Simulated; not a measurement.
# Spin valve V(110) / 4 Fe(110) / 4 V(110) / 4 Fe(110) / V(110) and its spacer series, part 2 of 2

Aim: conductance with parallel and antiparallel films against the spacer's thickness, first V(110) / 4 Fe(110) / 4 V(110) / 4 Fe(110) / V(110).

unnamed code; plane-wave DFT, PBE, PAW files, collinear spin; ballistic transport by layer matching (Landauer), zero bias; PAW set soft_1.

So far, junction conductance per cell (G₀): step 2 (parallel, 4-layer spacer) 0.444; step 3 (other starting moments, alignment antiparallel) 0.234; step 6 (22 atoms, spacer layers 5) 0.431. Also absolute magnetization (μB): step 2 20.3; step 3 20.3.

In doubt: warnings of the run leave room for a lower electronic state (step 3), so energies may not be the lowest and differences between runs may mislead.

### Step 7. Antiparallel, 5-layer spacer, spacer layers 5, alignment antiparallel

The input, input.yaml:

```yaml
crystal:
  lattice:
    - [1.513, -2.1397051199, 0.0]
    - [1.513, 2.1397051199, 0.0]
    - [0.0, 0.0, 44.5068763489]
  atoms:
    - { symbol: V, position: [0.0, 0.0, 0.0240379161] }
    - { symbol: V, position: [0.5, 0.5, 0.0721137483] }
    - { symbol: V, position: [0.0, 0.0, 0.1201895805] }
    - { symbol: V, position: [0.5, 0.5, 0.1682654128] }
    - { symbol: Fe, position: [0.0, 0.0, 0.2127369757], spin: 3.0 }
    - { symbol: Fe, position: [0.5, 0.5, 0.2536042693], spin: 3.0 }
    - { symbol: Fe, position: [0.0, 0.0, 0.2944715629], spin: 3.0 }
    - { symbol: Fe, position: [0.5, 0.5, 0.3353388565], spin: 3.0 }
    - { symbol: V, position: [0.0, 0.0, 0.3798104195] }
    - { symbol: V, position: [0.5, 0.5, 0.4278862517] }
    - { symbol: V, position: [0.0, 0.0, 0.4759620839] }
    - { symbol: V, position: [0.5, 0.5, 0.5240379161] }
    - { symbol: V, position: [0.0, 0.0, 0.5721137483] }
    - { symbol: Fe, position: [0.5, 0.5, 0.6165853112], spin: -3.0 }
    - { symbol: Fe, position: [0.0, 0.0, 0.6574526049], spin: -3.0 }
    - { symbol: Fe, position: [0.5, 0.5, 0.6983198985], spin: -3.0 }
    - { symbol: Fe, position: [0.0, 0.0, 0.7391871921], spin: -3.0 }
    - { symbol: V, position: [0.5, 0.5, 0.783658755] }
    - { symbol: V, position: [0.0, 0.0, 0.8317345872] }
    - { symbol: V, position: [0.5, 0.5, 0.8798104195] }
    - { symbol: V, position: [0.0, 0.0, 0.9278862517] }
    - { symbol: V, position: [0.5, 0.5, 0.9759620839] }
magnetization:
  spin_polarized: true
kpoints:
  mp_grid: { grid: [17, 17, 1] }
hamiltonian:
  xc: pbe
  pseudopotentials: { kind: paw, paw: { folder: soft_1 } }
scf:
  occupations: { method: fermi_dirac, width: 0.05 }
output:
  transmission:
    leads: [[0, 1]]
    kmesh: [20, 20]
    e_range: [-0.27, 0.27]
    de: 0.036
  write_potential: true
  write_density: true
  volumetric_format: npy
```

On the command line:

```bash
dft run input.yaml --threads 8 --pin off --max-ram 15360MiB --backend cpu --events-out ev --progress --plain --runs-dir out
```

It took 11 min on 8 threads of Intel Xeon at 2.70GHz, shared host; peak memory 7.6 GiB.

Numbers from this step:

- free energy: -76617.5722 eV
- energy at zero smearing: -76617.4447 eV
- absolute magnetization: 20.31 μB
- step of the lead's potential: 6.9 meV
- lead conductance per cell: 1.702 G₀
- conductance of the junction: 2.79e14 S/m²
- junction conductance per cell: 0.2333 G₀
- estimated errors of the junction's conductance: 1, 0.2, 16.5, 22.9, 0.7 % (energy step, band edges, k-mesh, leads' steps, distance from neutral)
- area resistance that the stack adds (contact term taken off, spin by spin): 3.090 fΩ m²

Per spin. Transmission, zone mean against energy, zero at the Fermi level:

| energy (eV) | T up | T down |
| --- | --- | --- |
| -0.270 | 0.236 | 0.237 |
| -0.234 | 0.241 | 0.240 |
| -0.198 | 0.255 | 0.254 |
| -0.162 | 0.265 | 0.265 |
| -0.126 | 0.260 | 0.261 |
| -0.090 | 0.242 | 0.242 |
| -0.054 | 0.250 | 0.250 |
| -0.018 | 0.240 | 0.240 |
| 0.018 | 0.234 | 0.233 |
| 0.054 | 0.211 | 0.211 |
| 0.090 | 0.184 | 0.184 |
| 0.126 | 0.160 | 0.160 |
| 0.162 | 0.157 | 0.156 |
| 0.198 | 0.144 | 0.144 |
| 0.234 | 0.149 | 0.150 |
| 0.270 | 0.123 | 0.123 |

The conductance of the junction is 2.8e14 S/m², 46 % under the 5.2e14 S/m² of the last finished run.

### Step 8. Magnetoresistance, 5-layer spacer

This step: plane-wave DFT, PBE, PAW files, collinear spin; ballistic transport by layer matching (Landauer), zero bias; (parallel - antiparallel) / antiparallel conductance; PAW set soft_1.

This step gave:

| Property | Result |
| --- | --- |
| parallel | 5.15e14 |
| antiparallel | 2.79e14 |
| magnetoresistance | 84.49 % |

Parallel films pass 0.515 and antiparallel ones 0.279×10¹⁵ S/m², a magnetoresistance of 84 %: one spin passes both films easily only when they are parallel.

### Step 9. Coupling energy, 5-layer spacer

This step: plane-wave DFT, PBE, PAW files, collinear spin; ballistic transport by layer matching (Landauer), zero bias; (E parallel - E antiparallel) / 2A, printed in mJ/m^2; PAW set soft_1.

Numbers from this step:

```yaml
e_parallel_less_e_antiparallel: 0.003616 eV
coupling_of_the_two_films: 4.474 mJ/m²
```

The antiparallel state lies lower, by 3.6 meV per cell.

### Step 10. Parallel, 6-layer spacer, spacer layers 6

The spacer grows to 6 layers, parallel moments first.

This step: plane-wave DFT, PBE, PAW files, collinear spin; ballistic transport by layer matching (Landauer), zero bias; PAW set soft_1.

System of this step: V(110) / 4 Fe(110) / 6 V(110) / 4 Fe(110) / V(110). The cell holds 22 atoms: 14 V and 8 Fe. Cell: a = 2.621 Å, b = 2.621 Å, c = 44.507 Å, α = 90.0°, β = 90.0°, γ = 109.5°. It derives from V and Fe. Regions: lead, 8 atoms (8 V); films, 14 atoms (8 Fe and 6 V). The structure is stacked along c, and the current runs across the ab planes.

input.yaml, as its differences from that of step 7:

```diff
@@ -19,7 +19,7 @@
     - { symbol: V, position: [0.0, 0.0, 0.5721137483] }
-    - { symbol: Fe, position: [0.5, 0.5, 0.6165853112], spin: -3.0 }
-    - { symbol: Fe, position: [0.0, 0.0, 0.6574526049], spin: -3.0 }
-    - { symbol: Fe, position: [0.5, 0.5, 0.6983198985], spin: -3.0 }
-    - { symbol: Fe, position: [0.0, 0.0, 0.7391871921], spin: -3.0 }
-    - { symbol: V, position: [0.5, 0.5, 0.783658755] }
+    - { symbol: V, position: [0.5, 0.5, 0.6201895805] }
+    - { symbol: Fe, position: [0.0, 0.0, 0.6646611435], spin: 3.0 }
+    - { symbol: Fe, position: [0.5, 0.5, 0.7055284371], spin: 3.0 }
+    - { symbol: Fe, position: [0.0, 0.0, 0.7463957307], spin: 3.0 }
+    - { symbol: Fe, position: [0.5, 0.5, 0.7872630243], spin: 3.0 }
     - { symbol: V, position: [0.0, 0.0, 0.8317345872] }
```

Elapsed: 7.9 min, on 8 threads; peak memory 7.1 GiB.

Numbers from this step:

```
free energy                                                                : -76617.5735 eV
energy at zero smearing                                                    : -76617.4479 eV
magnetization                                                              : 15.13 μB
absolute magnetization                                                     : 20.36 μB
step of the lead's potential                                               : 7.7 meV
estimated errors of the lead's conductance                                 : 0, 7.6, 0.6 % (band edges, k-mesh, distance from neutral)
conductance of the junction                                                : 5.13e14 S/m²
junction conductance per cell                                              : 0.4285 G₀
estimated errors of the junction's conductance                             : 0.5, 1.9, 9.1, 13.1, 0.5 % (energy step, band edges, k-mesh, leads' steps, distance from neutral)
area resistance that the stack adds (contact term taken off, spin by spin) : 1.406 fΩ m²
```

Per spin. The transmission, zone mean by energy, zero at the Fermi level:

| energy (eV) | T up | T down |
| --- | --- | --- |
| -0.270 | 0.291 | 0.585 |
| -0.234 | 0.297 | 0.634 |
| -0.198 | 0.325 | 0.604 |
| -0.162 | 0.306 | 0.565 |
| -0.126 | 0.296 | 0.550 |
| -0.090 | 0.315 | 0.565 |
| -0.054 | 0.306 | 0.575 |
| -0.018 | 0.334 | 0.579 |
| 0.018 | 0.299 | 0.540 |
| 0.054 | 0.316 | 0.487 |
| 0.090 | 0.266 | 0.464 |
| 0.126 | 0.238 | 0.441 |
| 0.162 | 0.275 | 0.422 |
| 0.198 | 0.246 | 0.411 |
| 0.234 | 0.253 | 0.426 |
| 0.270 | 0.254 | 0.413 |

The conductance of the junction is 5.1e14 S/m², 1.8 times the 2.8e14 S/m² of the last finished run.

### Step 11. Antiparallel, 6-layer spacer, spacer layers 6, alignment antiparallel

input.yaml, as its differences from that of step 10:

```diff
@@ -20,6 +20,6 @@
     - { symbol: V, position: [0.5, 0.5, 0.6201895805] }
-    - { symbol: Fe, position: [0.0, 0.0, 0.6646611435], spin: 3.0 }
-    - { symbol: Fe, position: [0.5, 0.5, 0.7055284371], spin: 3.0 }
-    - { symbol: Fe, position: [0.0, 0.0, 0.7463957307], spin: 3.0 }
-    - { symbol: Fe, position: [0.5, 0.5, 0.7872630243], spin: 3.0 }
+    - { symbol: Fe, position: [0.0, 0.0, 0.6646611435], spin: -3.0 }
+    - { symbol: Fe, position: [0.5, 0.5, 0.7055284371], spin: -3.0 }
+    - { symbol: Fe, position: [0.0, 0.0, 0.7463957307], spin: -3.0 }
+    - { symbol: Fe, position: [0.5, 0.5, 0.7872630243], spin: -3.0 }
     - { symbol: V, position: [0.0, 0.0, 0.8317345872] }
```

It took 11 min on 8 threads; peak memory 7.6 GiB; 76 min of CPU time.

This step gave:

```
free energy                                                                : -76617.5739 eV
energy at zero smearing                                                    : -76617.4470 eV
absolute magnetization                                                     : 20.33 μB
step of the lead's potential                                               : 9.5 meV
lead conductance per cell                                                  : 1.704 G₀
conductance of the junction                                                : 2.81e14 S/m²
junction conductance per cell                                              : 0.2352 G₀
estimated errors of the junction's conductance                             : 0.5, 2.9, 16, 18.9, 0.7 % (energy step, band edges, k-mesh, leads' steps, distance from neutral)
area resistance that the stack adds (contact term taken off, spin by spin) : 3.063 fΩ m²
```

Per spin. Transmission, zone mean against energy, zero at the Fermi level:

| energy (eV) | T up | T down |
| --- | --- | --- |
| -0.270 | 0.257 | 0.255 |
| -0.234 | 0.263 | 0.263 |
| -0.198 | 0.270 | 0.270 |
| -0.162 | 0.267 | 0.267 |
| -0.126 | 0.244 | 0.244 |
| -0.090 | 0.253 | 0.253 |
| -0.054 | 0.268 | 0.268 |
| -0.018 | 0.242 | 0.242 |
| 0.018 | 0.232 | 0.232 |
| 0.054 | 0.195 | 0.195 |
| 0.090 | 0.201 | 0.201 |
| 0.126 | 0.177 | 0.177 |
| 0.162 | 0.174 | 0.174 |
| 0.198 | 0.157 | 0.157 |
| 0.234 | 0.159 | 0.159 |
| 0.270 | 0.137 | 0.137 |

The conductance of the junction is 2.8e14 S/m², 45 % under the 5.1e14 S/m² of the last finished run.

### Step 12. The ladder

Times are for 8 threads of Intel Xeon at 2.70GHz, shared host. Results by setting:

| no. | spacer layers | alignment | conductance of the junction (S/m²) | magnetization (μB) | time | memory (GiB) |
| --- | --- | --- | --- | --- | --- | --- |
| 1 | 4 | parallel | 5.32e14 | 15.19 | 7.1 min | 6.0 |
| 2 | 4 | antiparallel | 2.80e14 | 2.26e-7 | 9.5 min | 6.4 |
| 3 | 5 | parallel | 5.15e14 | 15.14 | 8.5 min | 7.1 |
| 4 | 5 | antiparallel | 2.79e14 | -6.18e-7 | 11 min | 7.6 |
| 5 | 6 | parallel | 5.13e14 | 15.13 | 7.9 min | 7.1 |
| 6 | 6 | antiparallel | 2.81e14 | 7.29e-8 | 11 min | 7.6 |

### Step 13. Magnetoresistance, 6-layer spacer

This step: plane-wave DFT, PBE, PAW files, collinear spin; ballistic transport by layer matching (Landauer), zero bias; (parallel - antiparallel) / antiparallel conductance; PAW set soft_1.

This step gave:

```
parallel          : 5.13e14
antiparallel      : 2.81e14
magnetoresistance : 82.20 %
```

Parallel films pass 0.513 and antiparallel ones 0.281×10¹⁵ S/m², a magnetoresistance of 82 %: one spin passes both films easily only when they are parallel.

### Step 14. Coupling energy, 6-layer spacer

This step: plane-wave DFT, PBE, PAW files, collinear spin; ballistic transport by layer matching (Landauer), zero bias; (E parallel - E antiparallel) / 2A, printed in mJ/m^2; PAW set soft_1.

Numbers from this step:

* E parallel less E antiparallel: -9.07e-4 eV
* coupling of the two films: -1.122 mJ/m²

The parallel state lies lower, by 0.91 meV per cell, too little to trust at these settings.

### Step 15. Magnetoresistance against the spacer

This step: plane-wave DFT, PBE, PAW files, collinear spin; ballistic transport by layer matching (Landauer), zero bias; against the spacer's thickness; PAW set soft_1.

The magnetoresistance by spacer:

| spacer (layers) | magnetoresistance (%) |
| --- | --- |
| 4.000 | 90.2 |
| 5.000 | 84.5 |
| 6.000 | 82.2 |

### Step 16. Coupling against the spacer

Table of coupling of the two films by spacer:

| spacer (layers) | coupling of the two films (mJ/m²) |
| --- | --- |
| 4.000 | -13.8 |
| 5.000 | 4.47 |
| 6.000 | -1.12 |

### Step 17. What came out

- magnetoresistance, 4 spacer layers: 90.2 %
- magnetoresistance, 5 spacer layers: 84.5 %
- magnetoresistance, 6 spacer layers: 82.2 %
- E parallel less E antiparallel, 4 spacer layers: -11.1 meV
- E parallel less E antiparallel, 5 spacer layers: 3.62 meV
- E parallel less E antiparallel, 6 spacer layers: -0.907 meV

In words: The ballistic magnetoresistance lies between 82 and 90 % over these spacers. The energy difference changes sign 2 times along the series. Oscillations are known from such multilayers, but so few spacers, one k-point along the stack and the coupling across the lead don't show one. The cell repeats, so the films also couple across the lead, and with one k-point along the stack and this mesh differences under about 1 meV aren't converged. Interfaces are ideal and not relaxed. One magnetic start was tried for each arrangement, and the two spins conduct in parallel without mixing. The program's error estimates for the conductances, leads' steps apart, run from 9.1 to 17 %. The program's estimate of the error from the leads' steps alone runs to 23 %, although the steps are small; only longer leads would test it. Fe(110) is stretched by 5.6 % in plane to fit V(110), at its own atomic volume.

[Logs are printed without paths, hosts, clocks, repeated set-up lines and the standing remarks that a program may print on its own settings, such as how far it seeks lower states.]

[Hosts, paths, dates, database ids (printed as entryN), source tags and the programs' standing remarks are cut or masked in the printed files.]
